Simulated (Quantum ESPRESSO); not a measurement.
# MnNi3: magnetism against volume

Wanted: the trend of the moments of MnNi3 with volume.

Calculated with Quantum ESPRESSO 7.5; PBE; plane waves with GBRV 1.5 PBE potentials, no spin-orbit coupling.

### 1. The starting structure

It takes space group Pm-3m (No. 221, cubic). Conventional cell: a = 3.590 Å, b = 3.590 Å, c = 3.590 Å, α = 90.00°, β = 90.00°, γ = 90.00°. Nearest to Mn lie 12 Ni at 2.54 Å. Ni has 4 Mn at 2.54 Å and 8 Ni at 2.54 Å nearest. Farther neighbours are not listed.

The lattice constants were typed from memory of published values and not checked against a source.

### 2. Volume 0.88, ferro ++++

All lengths scale alike; the factor is that of the volume. Atoms keep their fractional places. Seeded atoms are those given a starting moment.

The input, pw.in:

```
&CONTROL
  calculation = 'scf'
  prefix = 'pwscf'
  outdir = './tmp'
  pseudo_dir = './pseudo'
  disk_io = 'nowf'
  tprnfor = .true.
  tstress = .true.
/
&SYSTEM
  ibrav = 0
  celldm(1) = 8
  nat = 4
  ntyp = 2
  ecutwfc = 40
  ecutrho = 280
  nbnd = 48
  occupations = 'smearing'
  smearing = 'fd'
  degauss = 0.00367493
  nspin = 2
  starting_magnetization(1) = 0.2333
  starting_magnetization(2) = 0.0556
/
&ELECTRONS
  conv_thr = 8d-09
  electron_maxstep = 150
  mixing_beta = 0.3
/
ATOMIC_SPECIES
Mn     54.9380 mn_pbe_v1.5.uspp.F.UPF
Ni     58.6934 ni_pbe_v1.4.uspp.F.UPF
CELL_PARAMETERS alat
   0.8126387971951    0.0000000000000    0.0000000000000
   0.0000000000000    0.8126387971951    0.0000000000000
   0.0000000000000    0.0000000000000    0.8126387971951
ATOMIC_POSITIONS crystal
Mn      0.0000000000    0.0000000000    0.0000000000
Ni      0.0000000000    0.5000000000    0.5000000000
Ni      0.5000000000    0.0000000000    0.5000000000
Ni      0.5000000000    0.5000000000    0.0000000000
K_POINTS automatic
8 8 8 0 0 0
```

The run is started by

```bash
OMP_NUM_THREADS=1 mpirun -n 4 pw.x -nk 4 -in pw.in > pw.out
```

The log of the run:

```text
Program PWSCF v.7.5 starts

     Message from routine setup:
     using ibrav=0 with symmetry is DISCOURAGED, use correct ibrav instead

     K-points division:     npool     =       4
     Subspace diagonalization in iterative solution of the eigenvalue problem:

     bravais-lattice index     =            0
     lattice parameter (alat)  =       8.0000  a.u.
     unit-cell volume          =     274.7658 (a.u.)^3
     number of atoms/cell      =            4
     number of atomic types    =            2
     number of electrons       =        69.00
     number of Kohn-Sham states=           48
     kinetic-energy cutoff     =      40.0000  Ry
     charge density cutoff     =     280.0000  Ry
     scf convergence threshold =      8.0E-09
     mixing beta               =       0.3000
     number of iterations used =            8  plain     mixing
     Exchange-correlation=  SLA  PW   PBX  PBC
                           (   1   4   3   4   0   0   0)

     celldm(1)=   8.000000  celldm(2)=   0.000000  celldm(3)=   0.000000
     celldm(4)=   0.000000  celldm(5)=   0.000000  celldm(6)=   0.000000

     crystal axes: (cart. coord. in units of alat)
               a(1) = (   0.812639   0.000000   0.000000 )
               a(2) = (   0.000000   0.812639   0.000000 )
               a(3) = (   0.000000   0.000000   0.812639 )

     reciprocal axes: (cart. coord. in units 2 pi/alat)
               b(1) = (  1.230559  0.000000  0.000000 )
               b(2) = (  0.000000  1.230559  0.000000 )
               b(3) = (  0.000000  0.000000  1.230559 )

     PseudoPot. # 1 for Mn read from file:
     mn_pbe_v1.5.uspp.F.UPF
     Pseudo is Ultrasoft + core correction, Zval = 15.0

     PseudoPot. # 2 for Ni read from file:
     ni_pbe_v1.4.uspp.F.UPF
     Pseudo is Ultrasoft + core correction, Zval = 18.0

     atomic species   valence    mass     pseudopotential
     Mn               15.00    54.93800     Mn( 1.00)
     Ni               18.00    58.69340     Ni( 1.00)

     Starting magnetic structure
     atomic species   magnetization
     Mn              0.233
     Ni              0.056

     48 Sym. Ops., with inversion, found

   Cartesian axes

     site n.     atom                  positions (alat units)
         1        Mn     tau(   1) = (   0.0000000   0.0000000   0.0000000  )
         2        Ni     tau(   2) = (   0.0000000   0.4063194   0.4063194  )
         3        Ni     tau(   3) = (   0.4063194   0.0000000   0.4063194  )
         4        Ni     tau(   4) = (   0.4063194   0.4063194   0.0000000  )

     number of k points=    35  Fermi-Dirac smearing, width (Ry)=  0.0037
                       cart. coord. in units 2pi/alat
        k(    1) = (   0.0000000   0.0000000   0.0000000), wk =   0.0019531
        k(    2) = (   0.0000000   0.0000000   0.1538199), wk =   0.0117188
        k(    3) = (   0.0000000   0.0000000   0.3076398), wk =   0.0117188
        k(    4) = (   0.0000000   0.0000000   0.4614596), wk =   0.0117188
        k(    5) = (   0.0000000   0.0000000  -0.6152795), wk =   0.0058594
        [... 30 further k-points ...]

     Dense  grid:    21823 G-vectors     FFT dimensions: (  36,  36,  36)

     Smooth grid:     9435 G-vectors     FFT dimensions: (  27,  27,  27)

     Check: negative core charge=   -0.000044
     Generating pointlists ...
     new r_m :   0.2370 (alat units)  1.8963 (a.u.) for type    1
     new r_m :   0.2370 (alat units)  1.8963 (a.u.) for type    2

     Initial potential from superposition of free atoms

     starting charge      62.4999, renormalised to      69.0000
     Starting wfcs are   52 randomized atomic wfcs

     Self-consistent Calculation

     iteration #  1     ecut=    40.00 Ry     beta= 0.30
     Davidson diagonalization with overlap
     ethr =  1.00E-02,  avg # of iterations =  3.9

     total energy              =   -1220.85983561 Ry
     estimated scf accuracy    <      85.85435107 Ry

     total magnetization       =     2.17 Bohr mag/cell
     absolute magnetization    =     2.17 Bohr mag/cell

     iteration #  2     ecut=    40.00 Ry     beta= 0.30
     Davidson diagonalization with overlap
     ethr =  1.00E-02,  avg # of iterations =  3.0

     total energy              =   -1237.51493164 Ry
     estimated scf accuracy    <      38.29302278 Ry

     total magnetization       =     0.27 Bohr mag/cell
     absolute magnetization    =     0.30 Bohr mag/cell

     [... further iterations left out ...]

     iteration # 18     ecut=    40.00 Ry     beta= 0.30
     Davidson diagonalization with overlap
     ethr =  3.29E-10,  avg # of iterations =  2.0

     total energy              =   -1241.04974669 Ry
     estimated scf accuracy    <       0.00000001 Ry

     total magnetization       =     4.48 Bohr mag/cell
     absolute magnetization    =     4.86 Bohr mag/cell

     iteration # 19     ecut=    40.00 Ry     beta= 0.30
     Davidson diagonalization with overlap
     ethr =  1.76E-11,  avg # of iterations =  2.0

     Magnetic moment per site  (integrated on atomic sphere of radius R)
     atom   1 (R=0.237)  charge= 13.2581  magn=  2.8607
     atom   2 (R=0.237)  charge= 16.7068  magn=  0.5473
     atom   3 (R=0.237)  charge= 16.7068  magn=  0.5473
     atom   4 (R=0.237)  charge= 16.7068  magn=  0.5473

     End of self-consistent calculation

     [... lines left out ...]
     the Fermi energy is    19.9854 ev

!    total energy              =   -1241.04974683 Ry
     estimated scf accuracy    <          6.7E-09 Ry
     smearing contrib. (-TS)   =      -0.00255788 Ry
     internal energy E=F+TS    =   -1241.04718895 Ry

     The total energy is F=E-TS. E is the sum of the following terms:
     one-electron contribution =    -628.29482118 Ry
     hartree contribution      =     362.60084520 Ry
     xc contribution           =    -133.59672775 Ry
     ewald contribution        =    -841.75648521 Ry

     total magnetization       =     4.48 Bohr mag/cell
     absolute magnetization    =     4.86 Bohr mag/cell

     convergence has been achieved in  19 iterations

     Forces acting on atoms (cartesian axes, Ry/au):

     atom    1 type  1   force =     0.00000000    0.00000000    0.00000000
     atom    2 type  2   force =     0.00000000    0.00000000    0.00000000
     atom    3 type  2   force =     0.00000000    0.00000000    0.00000000
     atom    4 type  2   force =     0.00000000    0.00000000    0.00000000

     Total force =     0.000000     Total SCF correction =     0.000000

     Computing stress (Cartesian axis) and pressure

          total   stress  (Ry/bohr**3)                   (kbar)     P=      191.05
   0.00129874   0.00000000   0.00000000          191.05        0.00        0.00
   0.00000000   0.00129874   0.00000000            0.00      191.05        0.00
   0.00000000   0.00000000   0.00129874            0.00        0.00      191.05

=------------------------------------------------------------------------------=
   JOB DONE.
=------------------------------------------------------------------------------=
```

It took 25 s on 4 MPI ranks of Intel Xeon Platinum 8488C (Sapphire Rapids), shared host; peak memory 0.4 GiB; 1.7 min of CPU time.

Spin moment in the atom's sphere by atom:

| atom | spin moment in the atom's sphere (μB) |
| --- | --- |
| Mn1 | 2.86 |
| Ni2 | 0.55 |
| Ni3 | 0.55 |
| Ni4 | 0.55 |

Read from the output:

```yaml
smearing_term_ts: 0.03480 eV
pressure: 19.11 GPa
magnetization: 4.483 μB
absolute_magnetization: 4.861 μB
final_state: ferromagnetic
```

### 3. Volume 0.88, no spin polarisation

pw.in, as its differences from that of step 2:

```diff
@@ -16,3 +16,3 @@
   ecutrho = 280
-  nbnd = 48
+  nbnd = 44
   occupations = 'smearing'
@@ -20,5 +20,2 @@
   degauss = 0.00367493
-  nspin = 2
-  starting_magnetization(1) = 0.2333
-  starting_magnetization(2) = 0.0556
 /
```

The log of the run:

```text
     [... lines left out ...]
Program PWSCF v.7.5 starts
     [... lines left out ...]
     number of atoms/cell      =            4
     [... lines left out ...]
     number of electrons       =        69.00
     number of Kohn-Sham states=           44
     kinetic-energy cutoff     =      40.0000  Ry
     charge density cutoff     =     280.0000  Ry
     scf convergence threshold =      8.0E-09
     [... lines left out ...]
     48 Sym. Ops., with inversion, found
     [... lines left out ...]
     number of k points=    35  Fermi-Dirac smearing, width (Ry)=  0.0037
     [... lines left out ...]
     iteration # 21     ecut=    40.00 Ry     beta= 0.30
     [... lines left out ...]
     the Fermi energy is    20.1006 ev
!    total energy              =   -1240.99000085 Ry
     estimated scf accuracy    <          5.5E-09 Ry
     smearing contrib. (-TS)   =      -0.00559467 Ry
     [... lines left out ...]
     convergence has been achieved in  21 iterations
     [... lines left out ...]
     Total force =     0.000000     Total SCF correction =     0.000000
     [... lines left out ...]
          total   stress  (Ry/bohr**3)                   (kbar)     P=       94.00
     [... lines left out ...]
```

Run time: 13 s. Hardware: 4 MPI ranks; peak memory 0.35 GiB.

Numbers from this step:

| Quantity | Value |
| --- | --- |
| smearing term TS | 0.07612 eV |
| pressure | 9.4 GPa |
| final state | non-magnetic (no spin polarisation) |

### 4. Volume 1.12, ferro ++++

pw.in, as its differences from that of step 3:

```diff
@@ -16,3 +16,3 @@
   ecutrho = 280
-  nbnd = 44
+  nbnd = 48
   occupations = 'smearing'
@@ -20,2 +20,5 @@
   degauss = 0.00367493
+  nspin = 2
+  starting_magnetization(1) = 0.2333
+  starting_magnetization(2) = 0.0556
 /
@@ -30,5 +33,5 @@
 CELL_PARAMETERS alat
-   0.8126387971951    0.0000000000000    0.0000000000000
-   0.0000000000000    0.8126387971951    0.0000000000000
-   0.0000000000000    0.0000000000000    0.8126387971951
+   0.8806621601221    0.0000000000000    0.0000000000000
+   0.0000000000000    0.8806621601221    0.0000000000000
+   0.0000000000000    0.0000000000000    0.8806621601221
 ATOMIC_POSITIONS crystal
```

The log of the run:

```text
     [... lines left out ...]
Program PWSCF v.7.5 starts
     [... lines left out ...]
     number of atoms/cell      =            4
     [... lines left out ...]
     number of electrons       =        69.00
     number of Kohn-Sham states=           48
     kinetic-energy cutoff     =      40.0000  Ry
     charge density cutoff     =     280.0000  Ry
     scf convergence threshold =      8.0E-09
     [... lines left out ...]
     48 Sym. Ops., with inversion, found
     [... lines left out ...]
     number of k points=    35  Fermi-Dirac smearing, width (Ry)=  0.0037
     [... lines left out ...]
     iteration # 22     ecut=    40.00 Ry     beta= 0.30
     [... lines left out ...]
     Magnetic moment per site  (integrated on atomic sphere of radius R)
     atom   1 (R=0.257)  charge= 13.4218  magn=  3.5319
     atom   2 (R=0.257)  charge= 16.8902  magn=  0.6349
     atom   3 (R=0.257)  charge= 16.8902  magn=  0.6349
     atom   4 (R=0.257)  charge= 16.8902  magn=  0.6349
     [... lines left out ...]
     the Fermi energy is    14.7763 ev
!    total energy              =   -1241.04604534 Ry
     estimated scf accuracy    <          1.1E-09 Ry
     smearing contrib. (-TS)   =      -0.00197937 Ry
     [... lines left out ...]
     total magnetization       =     5.37 Bohr mag/cell
     absolute magnetization    =     5.89 Bohr mag/cell
     convergence has been achieved in  22 iterations
     [... lines left out ...]
     Total force =     0.000000     Total SCF correction =     0.000000
     [... lines left out ...]
          total   stress  (Ry/bohr**3)                   (kbar)     P=     -213.94
     [... lines left out ...]
```

It took 32 s on 4 MPI ranks; peak memory 0.46 GiB.

This step gave:

| Quantity | Value |
| --- | --- |
| smearing term TS | 0.02693 eV |
| pressure | -21.39 GPa |
| magnetization | 5.374 μB |
| absolute magnetization | 5.885 μB |
| final state | ferromagnetic |
| largest moment | 3.532 μB |

### 5. The series

The runs not shown differ from these in the moved quantity alone.

States, by row:

| volume | ferro ++++ | no spin polarisation |
| --- | --- | --- |
| 0.88 | ferromagnetic | non-magnetic |
| 0.91 | ferromagnetic | non-magnetic |
| 0.94 | ferromagnetic | non-magnetic |
| 0.97 | ferromagnetic | non-magnetic |
| 1 | ferromagnetic | non-magnetic |
| 1.03 | ferromagnetic | non-magnetic |
| 1.06 | ferromagnetic | non-magnetic |
| 1.09 | ferromagnetic | non-magnetic |
| 1.12 | ferromagnetic | non-magnetic |

Table of largest site moment, ferro ++++ by volume:

| volume (factor) | largest site moment, ferro ++++ (μB) |
| --- | --- |
| 0.8800 | 2.86 |
| 0.9100 | 2.96 |
| 0.9400 | 3.07 |
| 0.9700 | 3.17 |
| 1.0000 | 3.26 |
| 1.0300 | 3.34 |
| 1.0600 | 3.41 |
| 1.0900 | 3.48 |
| 1.1200 | 3.53 |

Table of energy less that of the parallel start, no spin polarisation by volume:

| volume (factor) | energy less that of the parallel start, no spin polarisation (meV a seeded atom) |
| --- | --- |
| 0.8800 | 203 |
| 0.9100 | 224 |
| 0.9400 | 245 |
| 0.9700 | 267 |
| 1.0000 | 288 |
| 1.0300 | 310 |
| 1.0600 | 331 |
| 1.0900 | 352 |
| 1.1200 | 372 |

Energy over the lowest against volume; values in meV an atom:

| volume (factor) | ferro ++++ | no spin polarisation |
| --- | --- | --- |
| 0.8800 | 80.8 | 284 |
| 0.9100 | 37.1 | 261 |
| 0.9400 | 11.1 | 256 |
| 0.9700 | 0 | 267 |
| 1.0000 | 0.902 | 289 |
| 1.0300 | 12.3 | 322 |
| 1.0600 | 32.1 | 363 |
| 1.0900 | 59.7 | 411 |
| 1.1200 | 93.4 | 465 |

### 6. Summary of results

* moment, parallel start: 2.86 to 3.53 μB
* states met from these starts: ferromagnetic

In words: The moment of the parallel start goes from 2.86 μB at 0.88 to 3.53 μB at 1.12. The net moment of the cell goes from 4.48 to 5.37 μB. The radius of the spheres follows the nearest distance, so part of the change of the site moments is the spheres'. Only a parallel start was run beside the spinless one, so opposed or spiral orders, which may lie lower, are not probed.

[Logs and program files are shortened in this print: banners, set-up blocks, solver, clock and traceback lines can be left out without a mark of their own.]

[Logs are printed without paths, hosts, clocks, repeated set-up lines and the standing remarks that a program may print on its own settings, such as how far it seeks lower states.]

[Hosts, paths, dates, database ids (printed as entryN), source tags and the programs' standing remarks are cut or masked in the printed files.]

[Where a cell is said to come from a database of computed structures, the database is the Materials Project.]
